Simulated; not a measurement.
# What other settings do to the phonons of YN (model cell, started as CsCl type)

Which inputs matter for the phonons of YN (model cell, started as CsCl type), and which break the run?

Program: an electronic-structure code. Level of theory: DFT LDA, scalar-relativistic, plane waves, PAW. Results are calculated unless marked as measured.

The structure was built from a prototype and need not be the compound's stable phase.

## Step 1: The starting structure

The structure is cubic, space group Pm-3m (No. 221). The conventional cell has a = 2.932 Å, b = 2.932 Å, c = 2.932 Å, α = 90.00°, β = 90.00°, γ = 90.00°. Y has 8 N at 2.54 Å nearest. N has 8 Y at 2.54 Å nearest. Farther neighbours and most contacts between anions are not listed.

As a file:

```cif
data_structure
_symmetry_space_group_name_H-M 'P 1'
_symmetry_Int_Tables_number 1
_cell_length_a 2.9320
_cell_length_b 2.9320
_cell_length_c 2.9320
_cell_angle_alpha 90.000
_cell_angle_beta 90.000
_cell_angle_gamma 90.000
_cell_volume 25.21
loop_
_atom_site_label
_atom_site_type_symbol
_atom_site_fract_x
_atom_site_fract_y
_atom_site_fract_z
_atom_site_occupancy
Y1 Y 0.00000 0.00000 0.00000 1
N2 N 0.50000 0.50000 0.50000 1
```

## Step 2: Linear response at the zone centre

The cell comes from relaxations at this level that are not shown. The zone centre comes first: it holds the modes that light can see, as far as symmetry allows. No field response is asked, since the mesh shows no gap.

The input, input.yaml:

```yaml
crystal:
  lattice:
    - [2.9320316301, 0.0, 0.0]
    - [0.0, 2.9320316301, 0.0]
    - [0.0, 0.0, 2.9320316301]
  atoms:
    - { symbol: "Y", position: [0.0, 0.0, 0.0] }
    - { symbol: "N", position: [0.5, 0.5, 0.5] }
kpoints:
  mp_grid: { grid: [12, 12, 12] }
hamiltonian:
  xc: lda
scf:
  occupations: { method: methfessel_paxton, width: 0.15 }
output:
  eigenvalues: true
phonons:
  method: dfpt
```

Run with:

```sh
$ dft run input.yaml --threads 4 --pin off --max-ram 7168MiB --backend cpu --events-out ev --progress --plain --runs-dir out
```

Numbers of over 12 decimals in the logs are rounded to 6 here.

Log:

```text
Engine: dft, x86_64-unknown-linux-gnu
Pseudopotentials: kind: paw
Pseudopotential: Y, paw, valence charge 11, recommended cutoff 420 eV (normal), Y.paw
Pseudopotential: N, paw, valence charge 5, recommended cutoff 420 eV (normal), N.paw
Functional definition: SPW92
  exchange = slater_x
  correlation = pw_c
Crystal: 2 atoms, lattice volume = 25.206 Å³
Basis set: ecut = 420 eV, 485 PW (Γ), exchange–correlation on 40×40×40 points (8 copies of the dense FFT grid, shifted against one another)
Bands: 12, of which v1, the nominal top of the filled ones, is band 8 counted from 1 (7 counted from 0)
Symmetry: 48 space group operations
k-points: 196 of 1728 (irreducible under 8 space group operations, time reversal used)
Non-local potential: Y, projectors of the file, l = 0: 3, l = 1: 2, l = 2: 2, l = 3: 1
Non-local potential: N, projectors of the file, l = 0: 2, l = 1: 2, l = 2: 1
PAW form: soft (Blöchl's): semilocal exchange-correlation on the pseudo side does not see the compensation charge
PAW frozen core: Y, regenerated for the run's functional, and the local potential with it (the file was generated under x = pbe(κ = 0.804, μ = 0.219515), c = pbe(β = 0.066725))
PAW frozen core: N, regenerated for the run's functional, and the local potential with it (the file was generated under x = pbe(κ = 0.804, μ = 0.219515), c = pbe(β = 0.066725))
PAW one-centre angular grid: Y, 590 points (default); XC on 64 Gauss nodes
PAW one-centre angular grid: N, 110 points (default); XC on 64 Gauss nodes
Initial density: superposition of atomic densities (neutral atoms: chi_scale 0, normalization atom), corrected by the library's trained network
Initial wavefunctions: pseudopotential atomic-orbital guess
Functional: x = slater, c = lda
SCF iter   1: F=—  HF=-4121.465849 eV  |F-HF|=—  |Δ(HF+E_count)|=         —  Δρ=8.29e-3  dr2=9.56e-3  ethr=1.77e-3  ⟨swp⟩=5.0  Hψ=12241  notcnv=0
preconditioner: auto → none  [metal: Δε(μ)=0.030 eV  Ē_g=16.872 eV  σ=0.150 eV  W_gap=0.17  n_scr=6 (ndim 8)  ℏωp=27.7 eV  f_vac=0.000  D(μ)=0.38/eV (n_scr^D=0)  sad-step TF]
SCF iter   2: F=—  HF=-4121.464048 eV  |F-HF|=—  |Δ(HF+E_count)|=   1.80e-3  S|Δr|=    0.00e0  Δρ=4.74e-3  dr2=3.29e-3  ethr=5.98e-5  ⟨swp⟩=1.0  Hψ=3933  notcnv=0
SCF iter   3: F=—  HF=-4121.463344 eV  |F-HF|=—  |Δ(HF+E_count)|=   7.04e-4  S|Δr|=    0.00e0  Δρ=5.06e-4  dr2=6.40e-5  ethr=2.05e-5  ⟨swp⟩=2.1  Hψ=2913  notcnv=0
SCF iter   4: F=—  HF=-4121.463324 eV  |F-HF|=—  |Δ(HF+E_count)|=   1.93e-5  S|Δr|=    0.00e0  Δρ=1.45e-4  dr2=4.11e-6  ethr=4.00e-7  ⟨swp⟩=2.5  Hψ=3922  notcnv=0
SCF iter   5: F=—  HF=-4121.463325 eV  |F-HF|=—  |Δ(HF+E_count)|=   1.26e-6  S|Δr|=    0.00e0  Δρ=2.81e-5  dr2=2.01e-7  ethr=2.57e-8  ⟨swp⟩=2.0  Hψ=3796  notcnv=0
SCF iter   6: F=—  HF=-4121.463325 eV  |F-HF|=—  |Δ(HF+E_count)|=   4.80e-7  S|Δr|=    0.00e0  Δρ=6.86e-6  dr2=1.17e-8  ethr=1.25e-9  ⟨swp⟩=2.4  Hψ=3684  notcnv=0
SCF iter   7: F=—  HF=-4121.463325 eV  |F-HF|=—  |Δ(HF+E_count)|=   2.38e-9  S|Δr|=    0.00e0  Δρ=1.58e-6  dr2=5.60e-10  ethr=7.30e-11  ⟨swp⟩=1.9  Hψ=2663  notcnv=0
SCF iter   8: F=-4121.463325 eV  HF=-4121.463325 eV  |F-HF|=1.82e-12  |Δ(HF+E_count)|=  1.01e-10  S|Δr|=    0.00e0  Δρ=7.31e-8  dr2=9.47e-13  ethr=1.00e-12  ⟨swp⟩=4.2  Hψ=10420  notcnv=0
SCF 1 converged in 8 iterations: F = -4121.463325 eV  dr2 = 9.47e-13
  greatest PAW one-centre occupation: 0.992 electrons in one spin orbital (limit 2), on the Y atom at site 0 (counted from 0), in its partial waves of l = 0
DFPT response loops at Γ: preconditioner auto → Kerker (q_TF=auto, 2.529 Å⁻¹) (partly filled bands, converged f_vac=0.000); β = 1.00, the filter's whole step (`scf.mixing.beta` (0.50) is not read by the response loops under this deck's `scf.mixing.preconditioner`; to damp them name `kerker` or `kerker_dos`, under which they read `scf.mixing.beta`, and type it under 1.00, their step now; both keys bind the ground state too); Broyden in place of MSR1
SCF converged after 8 iterations
Stability not checked: this state was not tested for a lower state beside it, because cold or Methfessel-Paxton smearing, or corrected tetrahedra, fill the levels in a way that the test cannot read (fill_not_monotonic; see scf.lower_state_search)
Free energy (F): -4121.463325 eV
Harris-Foulkes:  -4121.463325 eV  (|F-HF|=1.82e-12)
Internal energy: -4121.463272 eV  (E = F + TS)
E sigma→0 (E₀):  -4121.463312 eV
Entropy (-TS):   -0.000053 eV (-0.027 meV/atom)
Fermi energy:    14.724439 eV
--- Per-component energies (eV) ---
  E_band       = -17.701175
  E_kinetic    = 439.657158
  E_local      = -500.826043  (includes V_loc(G=0)·N_el)
  E_nonlocal   = 100.569035
  E_hartree    = 148.808817
  E_xc         = -234.220980
  E_vxc        = -278.526779  (∫ρ·V_xc dr)
  E_paw        = -2842.036863  (= ΣΔE_a)
  E_vpaw       = -76.192249  (= ΣTr[D̂ρ^β])
  E_aug_tail   = 0.000090  (compensation charges beyond the density's cutoff)
  E_ewald      = -1233.824115
  E_core_change = 0.409630  (= ΣΔE_core)
  E_smearing   = -0.000053  (= −TS)
  E_closure    = 0.000000  (closes the sum)
  Σ components = -4121.463325   (vs F -4121.463325, Δ=0.00e0)
--- Band table (eV; the first three rows and the last of 196) ---
  k-point 0: bands = [... 4 lower, 1.0711, 13.9034, 13.9034, 14.8219, 14.8219, 14.8219, 20.4088, 22.1621]
  k-point 1: bands = [... 4 lower, 1.2081, 13.5485, 13.9680, 14.7242, 14.7242, 15.1345, 20.7595, 22.1579]
  k-point 2: bands = [... 4 lower, 1.5707, 12.6574, 14.1523, 14.4586, 14.4586, 16.0851, 21.5890, 22.1733]
  k-point 195: bands = [... 4 lower, 3.4789, 9.6366, 9.6366, 9.6366, 23.0535, 23.0535, 23.0535, 25.0319]
--- Phonons (Γ-DFPT): 2 representative perturbations + reference, on 196 of 1728 k-points (Σ response iterations 6) ---
  k mesh reduced under 8 symmetry operations, with k and −k counted as one. Each operation leaves every solved perturbation unchanged. A smaller set is not used because it would not reduce the number of displacements times k-points to solve
  ASR residual: 7.817e-5 → 0.000e0 eV/Å²; symmetrization residual: 1.796e-7 eV/Å²
  ASR residual per site (eV/Å²): 7.82e-5 2.76e-5
  Γ frequencies (cm⁻¹): -213.59 -213.59 -213.59 0.00 0.00 0.00
  non-analytic LO–TO correction: not included (Born effective charges unavailable; polar crystals: no LO–TO splitting at Γ)
```

It took 4.3 s on 4 threads of Intel Xeon Platinum 8259CL at 2.50GHz (Skylake/Cascade Lake), shared host; peak memory 0.53 GiB.

This step gave:

```yaml
volume_per_atom: 12.60 Å³
gap_on_the_k_mesh: 0 eV
sum_rule_residual_before_enforcement: 7.82e-5 eV/Å²
point_group: m-3m
highest_optical_mode_at_the_zone_centre_no_lo_to_term: -213.6 cm⁻¹
lowest_optical_zone_centre_mode: -213.6 cm⁻¹
```

Patterns of degenerate modes are one choice out of their space. The modes at Γ (shares of kinetic energy by element, %) (negative means imaginary):

```
mode  frequency (cm⁻¹)  symmetry  Y %  N %
   1            -213.6       T1u   14   86
   2            -213.6       T1u   14   86
   3            -213.6       T1u   14   86
   4               0.0  acoustic   86   14
   5               0.0  acoustic   86   14
   6               0.0  acoustic   86   14
```

Displacements in mode 2 (-213.6 cm⁻¹), the largest set to 1:
```
Y1   0.00  0.00 -0.16
N2   0.00  0.00  1.00
```

Before it was imposed, the acoustic sum rule was missed by 7.8e-5 eV/Å². Small misses are needed for a sound result but don't prove that mesh and cutoff are converged. The lowest optical mode is imaginary, 213.6i cm⁻¹, so the energy falls along it.

## Step 3: Response at finite wavevector

Stability and thermal properties need the whole zone. Linear response on a 4×4×4 q mesh gives force constants as far as a supercell of that size would.

input.yaml, as its differences from that of step 2:

```diff
@@ -18 +18,8 @@
   method: dfpt
+  qmesh: [4, 4, 4]
+  temperatures: { t_max: 1000, t_step: 50 }
+  qpath:
+    path:
+      - [[0.0, 0.0, 0.0], [0.0, 0.5, 0.0], [0.5, 0.5, 0.0], [0.0, 0.0, 0.0], [0.5, 0.5, 0.5], [0.0, 0.5, 0.0]]
+      - [[0.5, 0.5, 0.5], [0.5, 0.5, 0.0]]
+    npoints: 10
```

Log:

```text
[...]
Crystal: 2 atoms, lattice volume = 25.206 Å³
Basis set: ecut = 420 eV, 485 PW (Γ), exchange–correlation on 40×40×40 points (8 copies of the dense FFT grid, shifted against one another)
Bands: 12, of which v1, the nominal top of the filled ones, is band 8 counted from 1 (7 counted from 0)
Symmetry: 48 space group operations
k-points: 84 of 1728
[...]
SCF iter   1: F=—  HF=-4121.465863 eV  |F-HF|=—  |Δ(HF+E_count)|=         —  Δρ=8.30e-3  dr2=9.59e-3  ethr=1.77e-3  ⟨swp⟩=5.0  Hψ=5231  notcnv=0
[...]
SCF iter   8: F=-4121.463325 eV  HF=-4121.463325 eV  |F-HF|=1.82e-12  |Δ(HF+E_count)|=  9.19e-11  S|Δr|=    0.00e0  Δρ=7.17e-8  dr2=9.48e-13  ethr=1.00e-12  ⟨swp⟩=4.2  Hψ=4432  notcnv=0
SCF 1 converged in 8 iterations: F = -4121.463325 eV  dr2 = 9.48e-13
[...]
iter 1 solved again at ethr=1.64e-7 eV; its pass at ethr=3.10e-3 eV (dr2=2.62e-5 eV) is discarded
SCF iter   1: F=—  HF=-4121.463326 eV  |F-HF|=—  |Δ(HF+E_count)|=         —  Δρ=4.51e-7  dr2=2.02e-11  ethr=1.64e-7  ⟨swp⟩=2.8  Hψ=7946  notcnv=0
eigensolver tolerance schedule: the retry pair's looser diagonalisation over-reported the residual by 1299952.02 of it (diagonalisation noise at an unbounded share of the residual, at the tolerance the schedule requests for it); recorded, not acted on — ethr = c·dr2/N_el stays at c = 1.0e-1
[...]
SCF iter   2: F=—  HF=-4121.463325 eV  |F-HF|=—  |Δ(HF+E_count)|=   9.29e-7  S|Δr|=    0.00e0  Δρ=2.52e-7  dr2=7.15e-12  ethr=1.00e-12  ⟨swp⟩=2.0  Hψ=4447  notcnv=0
SCF iter   3: F=-4121.463325 eV  HF=-4121.463325 eV  |F-HF|=0.00e0  |Δ(HF+E_count)|=    0.00e0  S|Δr|=    0.00e0  Δρ=1.51e-7  dr2=2.36e-12  ethr=1.00e-12  ⟨swp⟩=1.0  Hψ=2352  notcnv=0
SCF 2 converged in 3 iterations: F = -4121.463325 eV  dr2 = 2.36e-12
phonons: the bands overlap, so this run is a metal and interpolates without the dipole-dipole term. If the crystal is really an insulator or semiconductor, its LO-TO splitting is missing
NSCF: frozen V_eff on 84 k-points
[...]
DFPT response loops at q = (0, 0, 0) (fractional): preconditioner auto → Kerker (q_TF=auto, 2.529 Å⁻¹) (partly filled bands, converged f_vac=0.000); β = 1.00, the filter's whole step (`scf.mixing.beta` (0.50) is not read by the response loops under this deck's `scf.mixing.preconditioner`; to damp them name `kerker` or `kerker_dos`, under which they read `scf.mixing.beta`, and type it under 1.00, their step now; both keys bind the ground state too); Broyden in place of MSR1
[...]
SCF converged after 8 iterations
[...]
Free energy (F): -4121.463325 eV
[...]
Internal energy: -4121.463272 eV  (E = F + TS)
E sigma→0 (E₀):  -4121.463312 eV
Entropy (-TS):   -0.000053 eV (-0.027 meV/atom)
Fermi energy:    14.724439 eV
[...]
--- Band table (eV; the first three rows and the last of 84) ---
  k-point 0: bands = [... 4 lower, 1.0711, 13.9034, 13.9034, 14.8219, 14.8219, 14.8219, 20.4088, 22.1621]
  k-point 1: bands = [... 4 lower, 1.2081, 13.5485, 13.9680, 14.7242, 14.7242, 15.1345, 20.7595, 22.1579]
  k-point 2: bands = [... 4 lower, 1.5707, 12.6574, 14.1523, 14.4586, 14.4586, 16.0851, 21.5890, 22.1733]
  k-point 83: bands = [... 4 lower, 3.4789, 9.6366, 9.6366, 9.6366, 23.0535, 23.0535, 23.0535, 25.0319]
--- Phonons (Γ-DFPT): 2 representative perturbations + reference (Σ response iterations 5) ---
  ASR residual: 7.026e-5 → 0.000e0 eV/Å²; symmetrization residual: 9.933e-7 eV/Å²
  ASR residual per site (eV/Å²): 7.03e-5 2.49e-5
  Γ frequencies (cm⁻¹): -213.59 -213.59 -213.59 0.00 0.00 0.00
--- Phonons (arbitrary-q DFPT): 10 irreducible q on the 4×4×4 mesh ---
  q = [0.0000, 0.0000, 0.0000] (star 1, of the zone-centre solve; hermiticity 9.79e-7, symmetrization 1.01e-12): -213.59 -213.59 -213.59 -0.00 0.00 0.00
  q = [0.0000, 0.0000, 0.2500] (star 6, 4 solved perturbations in 1848 linear systems a pass and spin channel, the states on 588 of 1728 k-point pairs; hermiticity 1.31e-7, symmetrization 4.21e-14): -158.02 -158.02 60.10 60.10 196.07 452.44
[...]
q = [0.0000, 0.2500, -0.5000] (star 12, 6 solved perturbations on 588 of 1728 k-point pairs; hermiticity 9.40e-8, symmetrization 1.76e-9): -162.99 -124.14 138.92 244.44 369.62 502.76
[...]
sum rule: each row above includes the acoustic sum rule's correction from the zone centre's row sums; it moved no ω² by more than (0.70 cm⁻¹)²
  mesh force constants: q→R imaginary residual 6.56e-19; ASR residual 7.026e-5 → 0.000e0 eV/Å²; symmetrization residual 7.994e-15 eV/Å²
  interpolated dispersion: 62 rows × 6 modes
  density of states and harmonic sums: on the 24×24×24 q-mesh, interpolated from the force constants of a 4×4×4 supercell (no non-analytic term)
  largest difference from the sums on the solved wave vectors: F 9.07e-3 eV, S 8.95e-6 and C_V 2.43e-6 eV/K
  zero-point energy: 0.082490 eV/cell   skipped modes (ω ≤ 0): 589, of them read as no rigid motion or as one in doubt: 586 (1.219e0 modes/cell left out, lowest -271.34 cm⁻¹)   left out of the sums: 2.03e-1 of the cell's modes: C_V's classical limit lies that fraction below 3 k_B per atom; for a crystal, a wire or a layer, F and S can be off by more, and a phonons.interpolated_qmesh denser along its periods is the remedy for the sampling
```

The job ended after 1.7 min (4 threads; peak memory 1.1 GiB; 6.3 min of CPU time).

Numbers from this step:

| Item | Value |
| --- | --- |
| sum-rule residual before enforcement | 7.03e-5 eV/Å² |
| lowest frequency on the path | -271.3 cm⁻¹ |
| highest frequency on the path or at a solved wavevector | 551.5 cm⁻¹ |
| lowest mode on the q mesh (acoustic modes at Γ apart) | -271.3 cm⁻¹ |

Frequencies (cm⁻¹) solved at each irreducible wavevector; negative means imaginary. Frequencies by wavevector, by row:

```
q in reciprocal lattice units  star  mode 1  mode 2  mode 3  mode 4  mode 5  mode 6
                        0 0 0     1  -213.6  -213.6  -213.6       0       0       0
                     0 0 0.25     6    -158    -158    60.1    60.1   196.1   452.4
                     0 0 -0.5     3  -153.9  -153.9   182.4   182.4   275.2   551.5
                  0 0.25 0.25    12  -145.8   -84.4   162.8   167.1   341.9   470.5
                  0 0.25 -0.5    12    -163  -124.1   138.9   244.4   369.6   502.8
                  0 -0.5 -0.5     3  -271.3  -171.7   232.7   232.7   436.4   436.4
               0.25 0.25 0.25     8   131.5   144.7   144.7   363.5   363.5   432.3
               0.25 0.25 -0.5    12   117.9     124     225   327.4   384.6   475.9
               0.25 -0.5 -0.5     6   100.2   216.9   216.9   339.9   445.6   445.6
               -0.5 -0.5 -0.5     1     202     202     202   458.2   458.2   458.2
```

Symmetry leaves 10 wavevectors to solve. The lowest mode among them, the acoustic zeros apart, lies at q = (0, -0.5, -0.5) and is imaginary, 271.3i cm⁻¹, so the energy falls along it.

## Step 4: Test: finite displacements in a 5×5×5 supercell

The change under test: finite displacements in a 5×5×5 supercell. Against the base run the input also has a cap on SCF iterations.

input.yaml, as its differences from that of step 3:

```diff
@@ -14,2 +14,3 @@
   occupations: { method: methfessel_paxton, width: 0.15 }
+  max_iter: 90
 output:
@@ -17,4 +18,4 @@
 phonons:
-  method: dfpt
-  qmesh: [4, 4, 4]
+  method: fd
+  supercell: [5, 5, 5]
   temperatures: { t_max: 1000, t_step: 50 }
```

Log:

```text
Error: 3 input errors — fix all and re-run
  1. invalid value for `phonons.supercell`: axis 0: the count 5 must divide kpoints.mp_grid.grid dimension 12 — the displaced supercells solve the k-mesh folded onto them, whose points must be the deck's own; the next dimension that the batch's repeats divide is 15
  2. invalid value for `phonons.supercell`: axis 1: the count 5 must divide kpoints.mp_grid.grid dimension 12 — the displaced supercells solve the k-mesh folded onto them, whose points must be the deck's own; the next dimension that the batch's repeats divide is 15
  3. invalid value for `phonons.supercell`: axis 2: the count 5 must divide kpoints.mp_grid.grid dimension 12 — the displaced supercells solve the k-mesh folded onto them, whose points must be the deck's own; the next dimension that the batch's repeats divide is 15
```

It took 0.03 s on 4 threads; peak memory 0.04 GiB.

The program refused the input before any cycle.

The program's message: “Error: 3 input errors — fix all and re-run
  1. invalid value for `phonons.supercell`: axis 0: the count 5 must divide kpoints.mp_grid.grid dimension 12 — the displaced supercells solve the k-mesh fol …”

The fault put into the input: a supercell that doesn't divide the k mesh.

(Continued in part 2 of 2.)

[Logs are printed without paths, hosts, clocks, repeated set-up lines and the standing remarks that a program may print on its own settings, such as how far it seeks lower states.]

[Hosts, paths, dates, database ids (printed as entryN), source tags and the programs' standing remarks are cut or masked in the printed files.]
